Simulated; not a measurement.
**A CdBr2/CdCl2 heterostructure: alignment and tunnelling**

Aim: the band alignment of CdBr2/CdCl2 and what a thin layer of the second crystal passes. The lead is CdBr2 1T layers and the layer set into it CdCl2 1T layers, on a common net of side 3.86 Å (-3.5 % and +0.0 % against typed lattice constants near PBE's). Layer spacings come from each crystal relaxed along the normal on that net, and the joins take the mean spacing. The first steps treat the bulk crystals alone.

Main program and level: unnamed code; PBE+D3(BJ) DFT, plane waves, PAW files, in the first sound run; inputs show where later runs differ.

Most raw output is cut from this account.

The structure was built from a prototype and need not be the compound's stable phase.

## 1. Starting point

It takes space group P-3m1 (No. 164, trigonal). Conventional cell: a = 3.860 Å, b = 3.860 Å, c = 5.850 Å, α = 90.00°, β = 90.00°, γ = 120.00°. Cl has 3 Cd at 2.64 Å nearest. Nearest to Cd lie 6 Cl at 2.64 Å. Farther neighbours and most contacts between anions are not listed.

## 2. Relaxing along the normal, strain 0, crystal CdCl2 1T layers

The crystal is held to the common net and relaxed along the normal.

Contents of input.yaml:

```yaml
crystal:
  lattice:
    - [3.86, 0.0, 0.0]
    - [-1.93, 3.3428580586, 0.0]
    - [0.0, 0.0, 5.85]
  atoms:
    - { symbol: Cl, position: [0.3333333333, 0.6666666667, 0.0] }
    - { symbol: Cd, position: [0.0, 0.0, 0.2427350427] }
    - { symbol: Cl, position: [0.6666666667, 0.3333333333, 0.4854700855] }
kpoints:
  mp_grid: { grid: [8, 8, 4] }
scf:
  occupations: { method: fixed }
  max_iter: 120
hamiltonian:
  xc: pbe
  dispersion: d3bj
output: {}
relax:
  f_tol: 0.01
  max_steps: 40
  cell: { fix: [a, b, angles] }
```

Launch:

```bash
> dft run input.yaml --threads 4 --pin off --max-ram 10240MiB --backend cpu --events-out ev --progress --plain --runs-dir out
```

Run time: 1.8 s. Hardware: 4 threads of AMD EPYC 9R14 (Zen 4), shared host; peak memory 0.46 GiB.

Relaxation path:

| step | energy less that of the first step (eV) | largest force component (eV/Å) | pressure (GPa) | volume (Å³) |
| --- | --- | --- | --- | --- |
| 1 | 0.0000 | 0.1349 | 0.47 | 75.49 |
| 2 | 0.0000 | 0.1346 | -0.58 | 75.15 |
| 3 | -0.0029 | 0.0010 | -0.06 | 75.35 |
| 4* | -0.0028 | 0.0010 | -0.06 | 75.35 |

Relaxation steps marked * repeat the geometry before them on a plane-wave basis chosen anew for their cell, so energy and pressure can jump there. Relaxation step 2 was tried and not accepted.

Forces are held to the 12 operations that the run works with; a distortion that breaks them can't arise in this run.

| conventional cell, symmetrised | before | after | change |
| --- | --- | --- | --- |
| a (Å) | 3.860 | 3.860 | -0.0 % |
| b (Å) | 3.860 | 3.860 | -0.0 % |
| c (Å) | 5.850 | 5.839 | -0.2 % |
| volume (Å³/atom) | 25.16 | 25.12 | -0.2 % |

The atoms that moved most (Å, as changes of fractional coordinates times the final cell):

| atom | dx | dy | dz | length |
| --- | --- | --- | --- | --- |
| Cl1 | 0.000 | 0.000 | -0.023 | 0.023 |
| Cl3 | 0.000 | 0.000 | 0.023 | 0.023 |

The relaxed structure:

```xyz
3
Lattice="3.8600 0.0000 0.0000 -1.9300 3.3429 0.0000 0.0000 0.0000 5.8392" Properties=species:S:1:pos:R:3 pbc="T T T"
Cl    0.0000    2.2286   -0.0229
Cd    0.0000    0.0000    1.4174
Cl    1.9300    1.1143    2.8577
```

Numbers from this step:

| Quantity | Value |
| --- | --- |
| free energy | -10417.4373 eV |
| Fermi energy | 3.719 eV |
| pressure | -0.06332 GPa |

The relaxation ends with a largest force component of 0.0010 eV/Å.

## 3. The bulk crystal and its band edges, strain 0, crystal CdCl2 1T layers

This step: PBE DFT, plane waves, PAW files.

The band edges of this cell are searched, off the mesh as well.

Contents of input.yaml:

```yaml
crystal:
  lattice:
    - [3.86, 0.0, 0.0]
    - [-1.93, 3.3428580586, 0.0]
    - [0.0, 0.0, 5.8392463562]
  atoms:
    - { symbol: Cl, position: [0.3333333333, 0.6666666667, -0.0039184021] }
    - { symbol: Cd, position: [0.0, 0.0, 0.2427350427] }
    - { symbol: Cl, position: [0.6666666667, 0.3333333333, 0.4893884875] }
kpoints:
  mp_grid: { grid: [8, 8, 4] }
  band_path: { path: [VBM, CBM], npoints: 24 }
scf:
  occupations: { method: fixed }
  max_iter: 120
hamiltonian:
  xc: pbe
output:
  eigenvalues: true
checkpoint:
  write: CdCl2.run
  compress: false
  write_wavefunctions: false
```

Run time: 2.5 s. Hardware: 4 threads; peak memory 0.42 GiB; 8.5 s of CPU time.

This step gave:

| Property | Result |
| --- | --- |
| free energy | -10416.7257 eV |
| gap on the k-mesh | 3.538 eV |
| gap on path | 3.536 eV, by band count; negative where bands overlap |
| edge places on path | 0, 0.4997 1/A along the path |

Electronic bands along the path, in eV, zero at the Fermi level (highest filled level under fixed occupations); v1 is the highest filled band, c1 the lowest empty one:

| point | v4 | v3 | v2 | v1 | c1 | c2 |
| --- | --- | --- | --- | --- | --- | --- |
| VBM | -1.17 | -1.12 | -0.01 | 0.00 | 5.00 | 7.14 |
| halfway | -0.77 | -0.52 | -0.06 | -0.03 | 4.10 | 6.83 |
| CBM | -0.57 | -0.13 | -0.13 | -0.10 | 3.54 | 6.32 |

The searched edges give 3.54 eV, as on the mesh.

## 4. Relaxing along the normal, strain -0.035, crystal CdBr2 1T layers

This step: PBE+D3(BJ) DFT, plane waves, PAW files.

System of this step: CdBr2. Symmetry: P-3m1, No. 164, trigonal system. Conventional cell: a = 3.860 Å, b = 3.860 Å, c = 6.270 Å, α = 90.00°, β = 90.00°, γ = 120.00°. Nearest to Br lie 3 Cd at 2.71 Å. Cd has 6 Br at 2.71 Å nearest. Farther neighbours and most contacts between anions are not listed.

Contents of input.yaml:

```yaml
crystal:
  lattice:
    - [3.86, 0.0, 0.0]
    - [-1.93, 3.3428580586, 0.0]
    - [0.0, 0.0, 6.27]
  atoms:
    - { symbol: Br, position: [0.3333333333, 0.6666666667, 0.0] }
    - { symbol: Cd, position: [0.0, 0.0, 0.2472089314] }
    - { symbol: Br, position: [0.6666666667, 0.3333333333, 0.4944178628] }
kpoints:
  mp_grid: { grid: [8, 8, 4] }
scf:
  occupations: { method: fixed }
  max_iter: 120
hamiltonian:
  xc: pbe
  dispersion: d3bj
output: {}
relax:
  f_tol: 0.01
  max_steps: 40
  cell: { fix: [a, b, angles] }
```

Wall time 2.9 s (4 threads); peak memory 0.48 GiB.

The steps of the relaxation:

| step | energy less that of the first step (eV) | largest force component (eV/Å) | pressure (GPa) | volume (Å³) |
| --- | --- | --- | --- | --- |
| 1 | 0.0000 | 0.6030 | 4.42 | 80.90 |
| 2 | 0.0468 | 0.7942 | -0.57 | 81.26 |
| 3 | -0.0546 | 0.0431 | 1.55 | 82.45 |
| 4 | -0.0556 | 0.0088 | 1.54 | 83.08 |
| 5 | -0.0558 | 0.0003 | 1.50 | 83.50 |
| 6* | -0.0562 | 0.0003 | 1.49 | 83.50 |

Relaxation steps marked * repeat the geometry before them on a plane-wave basis chosen anew for their cell, so energy and pressure can jump there. Relaxation step 2 was tried and not accepted.

Forces are held to the 12 operations that the run works with; a distortion that breaks them can't arise in this run.

| conventional cell, symmetrised | before | after | change |
| --- | --- | --- | --- |
| a (Å) | 3.860 | 3.860 | -0.0 % |
| b (Å) | 3.860 | 3.860 | -0.0 % |
| c (Å) | 6.270 | 6.471 | +3.2 % |
| volume (Å³/atom) | 26.97 | 27.83 | +3.2 % |

The atoms that moved most (Å, as changes of fractional coordinates times the final cell):

| atom | dx | dy | dz | length |
| --- | --- | --- | --- | --- |
| Br1 | 0.000 | 0.000 | -0.045 | 0.045 |
| Br3 | 0.000 | 0.000 | 0.045 | 0.045 |

The relaxed structure:

```xyz
3
Lattice="3.8600 0.0000 0.0000 -1.9300 3.3429 0.0000 0.0000 0.0000 6.4709" Properties=species:S:1:pos:R:3 pbc="T T T"
Br    0.0000    2.2286   -0.0453
Cd    0.0000    0.0000    1.5997
Br    1.9300    1.1143    3.2446
```

This step gave:

| Quantity | Value |
| --- | --- |
| free energy | -13824.2090 eV |
| Fermi energy | 4.787 eV |
| pressure | 1.493 GPa |

The relaxation ends with a largest force component of 2.7e-4 eV/Å.

## 5. The bulk crystal and its band edges, strain -0.035, crystal CdBr2 1T layers

This step: PBE DFT, plane waves, PAW files.

The band edges of the next crystal.

Contents of input.yaml:

```yaml
crystal:
  lattice:
    - [3.86, 0.0, 0.0]
    - [-1.93, 3.3428580586, 0.0]
    - [0.0, 0.0, 6.470884796]
  atoms:
    - { symbol: Br, position: [0.3333333333, 0.6666666667, -0.0070032309] }
    - { symbol: Cd, position: [0.0, 0.0, 0.2472089314] }
    - { symbol: Br, position: [0.6666666667, 0.3333333333, 0.5014210937] }
kpoints:
  mp_grid: { grid: [8, 8, 4] }
  band_path: { path: [VBM, CBM], npoints: 24 }
scf:
  occupations: { method: fixed }
  max_iter: 120
hamiltonian:
  xc: pbe
output:
  eigenvalues: true
checkpoint:
  write: CdBr2.run
  compress: false
  write_wavefunctions: false
```

Wall time 1.7 s (4 threads); peak memory 0.43 GiB.

This step gave:

```
free energy         : -13823.3449 eV
gap on the k-mesh   : 2.816 eV
gap on path         : 2.816 eV, by band count; negative where bands overlap
edge places on path : 0, 0.4855 1/A along the path
```

Electronic bands along the path, in eV, zero at the Fermi level (highest filled level under fixed occupations); v1 is the highest filled band, c1 the lowest empty one:

| point | v4 | v3 | v2 | v1 | c1 | c2 |
| --- | --- | --- | --- | --- | --- | --- |
| VBM | -0.54 | -0.54 | 0.00 | 0.00 | 4.13 | 5.39 |
| halfway | -0.49 | -0.49 | -0.05 | -0.05 | 3.47 | 5.49 |
| CBM | -0.43 | -0.43 | -0.12 | -0.12 | 2.82 | 5.51 |

The searched edges give 2.82 eV, as on the mesh.

## 6. T(E) of the stack, stack CdBr2 12 / CdCl2 3, barrier thickness 5.95 Å

This step: PBE DFT, plane waves, PAW files; ballistic transmission by layer matching, the first crystal as both leads.

System of this step: CdBr2 (12) / CdCl2 (3). The cell holds 15 atoms: 8 Br, 5 Cd and 2 Cl. Its edges and angles: a = 3.860 Å, b = 3.860 Å, c = 31.723 Å, α = 90.0°, β = 90.0°, γ = 120.0°. Regions: 0: CdBr2, 12 atoms (8 Br and 4 Cd); 1: CdCl2, 3 atoms (2 Cl and 1 Cd). The structure's axis is c.

The layer is set into the first crystal, whose middle serves as both leads. T(E) is solved over a window about the lead's gap, at the wavevectors (0, 0).

Contents of input.yaml:

```yaml
crystal:
  lattice:
    - [3.86, 0.0, 0.0]
    - [-1.93, 3.3428580586, 0.0]
    - [0.0, 0.0, 31.7227855402]
  atoms:
    - { symbol: Br, position: [0.3333333333, 0.6666666667, 0.0] }
    - { symbol: Cd, position: [0.0, 0.0, 0.0518547658] }
    - { symbol: Br, position: [0.6666666667, 0.3333333333, 0.1037095317] }
    - { symbol: Br, position: [0.3333333333, 0.6666666667, 0.2039822382] }
    - { symbol: Cd, position: [0.0, 0.0, 0.255837004] }
    - { symbol: Br, position: [0.6666666667, 0.3333333333, 0.3076917699] }
    - { symbol: Br, position: [0.3333333333, 0.6666666667, 0.4079644764] }
    - { symbol: Cd, position: [0.0, 0.0, 0.4598192422] }
    - { symbol: Br, position: [0.6666666667, 0.3333333333, 0.5116740081] }
    - { symbol: Br, position: [0.3333333333, 0.6666666667, 0.6119467146] }
    - { symbol: Cd, position: [0.0, 0.0, 0.6638014804] }
    - { symbol: Br, position: [0.6666666667, 0.3333333333, 0.7156562462] }
    - { symbol: Cl, position: [0.3333333333, 0.6666666667, 0.8124263652] }
    - { symbol: Cd, position: [0.0, 0.0, 0.8578281231] }
    - { symbol: Cl, position: [0.6666666667, 0.3333333333, 0.903229881] }
kpoints:
  mp_grid: { grid: [8, 8, 1] }
scf:
  occupations: { method: fixed }
  max_iter: 120
hamiltonian:
  xc: pbe
output:
  eigenvalues: true
  transmission:
    leads: [[4, 7]]
    kpoints: [[0.0, 0.0]]
    e_range: [-1.5, 4.8]
    de: 0.08
  write_potential: true
  write_density: true
  volumetric_format: npy
```

It took 8.9 s on 4 threads; peak memory 1.2 GiB; 29 s of CPU time.

Numbers from this step:

```
free energy                                     : -65710.1034 eV
Fermi energy                                    : 4.765 eV
gap on the k-mesh                               : 2.728 eV
potential step in the lower lead                : 7.2 meV
slowest decay in the lead, at its filling level : 0.2315 Å⁻¹
```

One spin. Transmission, mean over the listed wavevectors against energy, zero at the highest filled level on the SCF mesh:

energy (eV), transmission, mean over the listed wavevectors and a bar:
```
    -1.50      0.561 ########################
    -1.34      0.579 #########################
    -1.18      0.565 #########################
    -1.02      0.526 #######################
    -0.86      0.454 ####################
    -0.62      0.210 #########
    -0.46      0.008 
    -0.30      0.000 
    -0.14      0.000 
     0.02      0.000 
     0.18      0.000 
     0.34      0.000 
     0.50      0.000 
     0.66      0.000 
     0.90      0.000 
     1.06      0.000 
     1.22      0.000 
     1.38      0.000 
     1.54      0.000 
     1.70      0.000 
     1.86      0.000 
     2.02      0.000 
     2.18      0.000 
     2.34      0.000 
     2.58      0.000 
     2.74      0.000 
     2.90      0.435 ###################
     3.06      0.643 ############################
     3.22      0.688 ##############################
     3.30      0.691 ##############################
     3.38      0.686 ##############################
     3.54      0.658 #############################
     3.70      0.601 ##########################
     3.86      0.501 ######################
     4.10      0.134 ######
     4.26      0.000 
     4.42      0.000 
     4.58      0.000 
     4.74      0.000
```

Lower lead, k parallel (0, 0); values up to 1.5 1/Å, a degenerate pair printed once or twice; energies at which all values exceed this have no row. The Im kz of the slowest decaying states by energy, zero at the highest filled level on the SCF mesh:

| energy (eV) | decay 1 (Å⁻¹) | decay 2 (Å⁻¹) | decay 3 (Å⁻¹) | decay 4 (Å⁻¹) |
| --- | --- | --- | --- | --- |
| -1.5000 | 0.805 | 1.30 | 1.49 | - |
| -1.2600 | 0.725 | 1.28 | 1.50 | - |
| -1.0200 | 0.622 | 1.27 | 1.50 | - |
| -0.7800 | 0.474 | 1.25 | 1.49 | - |
| -0.4600 | 0.0689 | 1.22 | 1.49 | - |
| -0.2200 | 0.140 | 0.191 | 1.20 | 1.48 |
| 0.0200 | 0.0981 | 0.177 | 1.18 | 1.47 |
| 0.2600 | 0.201 | 0.419 | 1.15 | 1.46 |
| 0.5000 | 0.218 | 0.537 | 1.13 | 1.46 |
| 0.7400 | 0.228 | 0.611 | 1.11 | 1.45 |
| 0.9800 | 0.233 | 0.664 | 1.09 | 1.44 |
| 1.2200 | 0.234 | 0.703 | 1.06 | 1.44 |
| 1.4600 | 0.230 | 0.733 | 1.04 | 1.43 |
| 1.7800 | 0.217 | 0.763 | 1.01 | 1.42 |
| 2.0200 | 0.201 | 0.779 | 0.982 | 1.41 |
| 2.2600 | 0.177 | 0.791 | 0.956 | 1.40 |
| 2.5000 | 0.140 | 0.801 | 0.929 | 1.40 |
| 2.7400 | 0.0754 | 0.807 | 0.902 | 1.38 |
| 2.9800 | 0.811 | 0.873 | 1.35 | 1.38 |
| 3.2200 | 0.813 | 0.842 | 1.31 | 1.38 |
| 3.4600 | 0.810 | 0.812 | 1.28 | 1.37 |
| 3.7800 | 0.765 | 0.809 | 1.24 | 1.36 |
| 4.0200 | 0.729 | 0.805 | 1.21 | 1.36 |
| 4.2600 | 0.0847 | 0.689 | 0.799 | 1.19 |
| 4.5000 | 0.138 | 0.645 | 0.792 | 1.16 |

At the listed wavevectors the lead's channels close after -0.06 eV and open again at +2.90 eV (grid energies). At +3.10 eV, 0.2 eV over the upper of these grid energies, the mean transmission is 0.66, and at -0.26 eV it is 0. In the worse lead the potential repeats within 7.2 meV, which the program lets pass.

## 7. Transmission through the layer, stack CdBr2 12 / CdCl2 6, barrier thickness 11.79 Å

System of this step: CdBr2 (12) / CdCl2 (6). The cell holds 18 atoms: 8 Br, 6 Cd and 4 Cl. Cell: a = 3.860 Å, b = 3.860 Å, c = 37.562 Å, α = 90.0°, β = 90.0°, γ = 120.0°. Regions: 0: CdBr2, 12 atoms (8 Br and 4 Cd); 1: CdCl2, 6 atoms (4 Cl and 2 Cd). The structure's axis is c.

A thicker layer on the same net, with the same lead.

Contents of input.yaml:

```yaml
crystal:
  lattice:
    - [3.86, 0.0, 0.0]
    - [-1.93, 3.3428580586, 0.0]
    - [0.0, 0.0, 37.5620318964]
  atoms:
    - { symbol: Br, position: [0.3333333333, 0.6666666667, 0.0] }
    - { symbol: Cd, position: [0.0, 0.0, 0.043793627] }
    - { symbol: Br, position: [0.6666666667, 0.3333333333, 0.0875872541] }
    - { symbol: Br, position: [0.3333333333, 0.6666666667, 0.1722719584] }
    - { symbol: Cd, position: [0.0, 0.0, 0.2160655854] }
    - { symbol: Br, position: [0.6666666667, 0.3333333333, 0.2598592125] }
    - { symbol: Br, position: [0.3333333333, 0.6666666667, 0.3445439168] }
    - { symbol: Cd, position: [0.0, 0.0, 0.3883375438] }
    - { symbol: Br, position: [0.6666666667, 0.3333333333, 0.4321311709] }
    - { symbol: Br, position: [0.3333333333, 0.6666666667, 0.5168158752] }
    - { symbol: Cd, position: [0.0, 0.0, 0.5606095022] }
    - { symbol: Br, position: [0.6666666667, 0.3333333333, 0.6044031293] }
    - { symbol: Cl, position: [0.3333333333, 0.6666666667, 0.6861297446] }
    - { symbol: Cd, position: [0.0, 0.0, 0.724473523] }
    - { symbol: Cl, position: [0.6666666667, 0.3333333333, 0.7628173015] }
    - { symbol: Cl, position: [0.3333333333, 0.6666666667, 0.8415858278] }
    - { symbol: Cd, position: [0.0, 0.0, 0.8799296062] }
    - { symbol: Cl, position: [0.6666666667, 0.3333333333, 0.9182733847] }
kpoints:
  mp_grid: { grid: [8, 8, 1] }
scf:
  occupations: { method: fixed }
  max_iter: 120
hamiltonian:
  xc: pbe
output:
  eigenvalues: true
  transmission:
    leads: [[4, 7]]
    kpoints: [[0.0, 0.0]]
    e_range: [-1.5, 4.8]
    de: 0.08
  write_potential: true
  write_density: true
  volumetric_format: npy
  elf: true
```

It took 12 s on 4 threads; peak memory 1.6 GiB.

This step gave:

| Quantity | Value |
| --- | --- |
| free energy | -76126.8291 eV |
| Fermi energy | 4.757 eV |
| gap on the k-mesh | 2.665 eV |

One spin. The transmission, mean over the listed wavevectors by energy, zero at the highest filled level on the SCF mesh:

| energy (eV) | transmission, mean over the listed wavevectors |
| --- | --- |
| -1.50 | 0.873 |
| -1.34 | 0.551 |
| -1.18 | 0.315 |
| -1.02 | 0.174 |
| -0.86 | 0.0905 |
| -0.62 | 0.0188 |
| -0.46 | 7.6e-6 |
| -0.30 | 0 |
| -0.14 | 0 |
| 0.02 | 0 |
| 0.18 | 0 |
| 0.34 | 0 |
| 0.50 | 0 |
| 0.66 | 0 |
| 0.90 | 0 |
| 1.06 | 0 |
| 1.22 | 0 |
| 1.38 | 0 |
| 1.54 | 0 |
| 1.70 | 0 |
| 1.86 | 0 |
| 2.02 | 0 |
| 2.18 | 0 |
| 2.34 | 0 |
| 2.58 | 0 |
| 2.74 | 0 |
| 2.90 | 0.667 |
| 3.06 | 1.000 |
| 3.22 | 0.852 |
| 3.38 | 0.595 |
| 3.54 | 0.373 |
| 3.70 | 0.215 |
| 3.86 | 0.111 |
| 4.10 | 0.0126 |
| 4.26 | 0 |
| 4.42 | 0 |
| 4.58 | 0 |
| 4.74 | 0 |

ELF in the ca plane at fractional y = 0.333, with atoms of Br and Cl within 0.2 Å of it. It is the smooth field of the valence electrons, not physical close to the nuclei.

Values, 6 rows by 16 columns, each cell a mean:
```
0.55 0.82 0.55 0.07 0.21 0.09 0.53 0.82 0.36 0.12 0.18 0.12 0.66 0.79 0.19 0.22
0.70 0.27 0.77 0.05 0.02 0.12 0.74 0.68 0.62 0.02 0.02 0.25 0.73 0.75 0.41 0.02
0.70 0.46 0.74 0.04 0.04 0.10 0.73 0.77 0.57 0.02 0.04 0.21 0.77 0.81 0.37 0.04
0.42 0.77 0.41 0.14 0.35 0.11 0.38 0.71 0.24 0.23 0.30 0.11 0.51 0.68 0.13 0.37
0.13 0.18 0.05 0.38 0.64 0.17 0.11 0.12 0.04 0.53 0.54 0.14 0.11 0.10 0.09 0.69
0.17 0.35 0.11 0.32 0.59 0.16 0.14 0.26 0.06 0.47 0.50 0.13 0.17 0.23 0.08 0.64
```
Columns run along c (16.0 Å, from fractional 0.57 to 1.00 of the cell), rows up along a (3.9 Å). Atoms in or near the plane, at fractional coordinates: Br at (0.60, 0.67), Cl at (0.76, 0.67), Cl at (0.92, 0.67).

Valence density in the ca plane at fractional y = 0.333, with atoms of Br and Cl within 0.2 Å of it. It is the smooth field of the valence electrons, not physical close to the nuclei.

Ten even steps from '0' (0.0 e/Å³) to '9' (1.1 e/Å³), each cell a mean:
```
10000113454100000010000123553100000010000123
00000137999510000000000137998410000000000148
00000149649820000000000159649720000000000269
00000149638830000000000159539720000000000269
00000137999510000000000148999410000000000149
00000123564200000000000124664200000000000124
21111111111000001121111111111000001221111111
33222210000000001333222210000000012332222110
33222210000000001333222210000000012332222210
22111111111000001222111111110000001221111111
```
Columns run along c (16.0 Å, from fractional 0.00 to 0.43 of the cell), rows up along a (3.9 Å). Atoms in or near the plane, at fractional coordinates: Br at (0.09, 0.67), Br at (0.26, 0.67).

Electrostatic potential energy in the ca plane at fractional y = 0.333, with atoms of Br and Cl within 0.2 Å of it. With pseudopotentials it is smooth inside the atoms' cores, unlike the true potential.

Ten even steps from '0' (-46 eV) to '9' (11 eV), each cell a mean:
```
99878999999999999998899999999999998889999999
98411589999999999863369999999999986336999999
96000179999999999830027999999999972003899999
95000179999999999720027999999999972003899999
97300489999999999862258999999999985226999999
99877899999999999988889999999999998789999999
99999999999999988999999999999998899999999999
89999999999999888899999999999988889999999999
89999999999999888899999999999888889999999999
89999999999999988899999999999998899999999999
```
Columns run along c (16.0 Å, from fractional 0.57 to 1.00 of the cell; values clipped at the 3rd and 97th percentile), rows up along a (3.9 Å). Atoms in or near the plane, at fractional coordinates: Br at (0.60, 0.67), Cl at (0.76, 0.67), Cl at (0.92, 0.67).

At the listed wavevectors the lead's channels close after -0.06 eV and open again at +2.90 eV (grid energies). At +3.10 eV, 0.2 eV over the upper of these grid energies, the mean transmission is 0.98, and at -0.26 eV it is 0. In the worse lead the potential repeats within 7.2 meV, which the program lets pass.

(Part 1 of 2 ends here.)

[Logs are printed without paths, hosts, clocks, repeated set-up lines and the standing remarks that a program may print on its own settings, such as how far it seeks lower states.]

[Hosts, paths, dates, database ids (printed as entryN), source tags and the programs' standing remarks are cut or masked in the printed files.]
